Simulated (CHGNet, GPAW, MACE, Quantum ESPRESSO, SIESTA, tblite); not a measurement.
# Predicting plane-wave site energies from SIESTA DZP, PBE: Bi in place of Cu in Σ13 (320)[001] symmetric tilt boundary in Cu with 13 % Al, 8 of 10 solute atoms at the boundaries (76 atoms)

The cell holds 76 atoms: 10 Al and 66 Cu. Its edges and angles: a = 7.370 Å, b = 6.894 Å, c = 19.810 Å, α = 90.0°, β = 90.0°, γ = 74.5°. It derives from Cu. Two grains of Cu, mirror images, two boundaries a cell, the joint chosen and relaxed with the MACE-MP-0b2 potential; the cell scaled by Vegard's rule for 10 Al among 76 atoms, 8 of them put at random on the 25 sites nearest the other grain and the rest on the 25 sites farthest from it; atoms relaxed with that potential at fixed cell. Lattice constants are starting values near those of PBE. Then the atoms were relaxed with MACE MP-0b3 medium in the fixed cell. Regions: lower grain, 42 atoms (5 Al and 37 Cu); upper grain, 34 atoms (29 Cu and 5 Al).

Calculated with Quantum ESPRESSO 7.5: PBE; plane waves, SSSP efficiency, 60/480 Ry; k-points Γ. The cheaper level is PBE; DZP orbitals, shift 0.01 Ry, mesh 500 Ry; k-points Γ. Each row is one cell with Bi in place of Cu, relaxed with MACE MP-0b3 medium; both levels solve the same cells, and energies are counted from site Cu50 at each level.

| energy from SIESTA DZP, PBE (eV) | energy from plane waves (eV) | site |
| --- | --- | --- |
| 0.000 | 0 | Cu50 |
| 0.415 | 0.1842 | Cu19 |
| 0.961 | ? | ? |
| 1.290 | 0.9998 | Cu4 |
| 1.343 | 1.125 | Cu65 |

In doubt: a PseudoDojo file used here is known to give poor structures and forces (SIESTA), which bears on pressures, cells, forces and phonons.

**Question.** Fit a straight line to the rows given and interpolate to the withheld row.

**Working.**

Take u as the energy from SIESTA DZP, PBE and v as that from plane waves.

| u (eV) | v (eV) |
| --- | --- |
| 0 | 0 |
| 0.415185 | 0.184187 |
| 1.28953 | 0.999832 |
| 1.34317 | 1.12513 |

With n = 4: mean u = 0.761971, mean v = 0.577287, Σ(u − ū)² = 1.3170, Σ(u − ū)(v − v̄) = 1.1175. Slope b = 1.1175 / 1.3170 = 0.84855; intercept a = v̄ − b ū = -0.069286.

At the withheld site u = 0.9611, and v = a + b u.

Prediction at 0.961: 0.7463 eV. The run gave 0.8585 eV, so the fit is low by 0.11 eV (13 % of the value).

The slope of 0.85 says that SIESTA DZP, PBE stretches the spread of the sites. Taken as it stands, without the line, its value misses the withheld site by 0.10 eV. Among the rows given, the largest miss of the fit is at 0.415, by 0.099 eV (8.8 % of the range of the table).

Limits: Few sites, one cell. The geometries are those of MACE MP-0b3 medium, not of DFT.

Measured cost of this study's runs, whether or not they are used above (76 atoms), on shared hosts:

| program | run | level | formula | k-mesh | basis | hardware | runs | wall time |
| --- | --- | --- | --- | --- | --- | --- | --- | --- |
| Quantum ESPRESSO's pw.x | SCF | PBE | Al5Cu33 | 1×1×1 | – | 4 MPI ranks of Arm Neoverse V2 | 1 | 5.2 min |
| Quantum ESPRESSO's pw.x | SCF | PBE | Al10Cu65Bi | 1×1×1 | – | 4 MPI ranks of Arm Neoverse V2 | 5 | 5.4 to 6.1 min each |

[Hosts, paths, dates, database ids (printed as entryN), source tags and the programs' standing remarks are cut or masked in the printed files.]
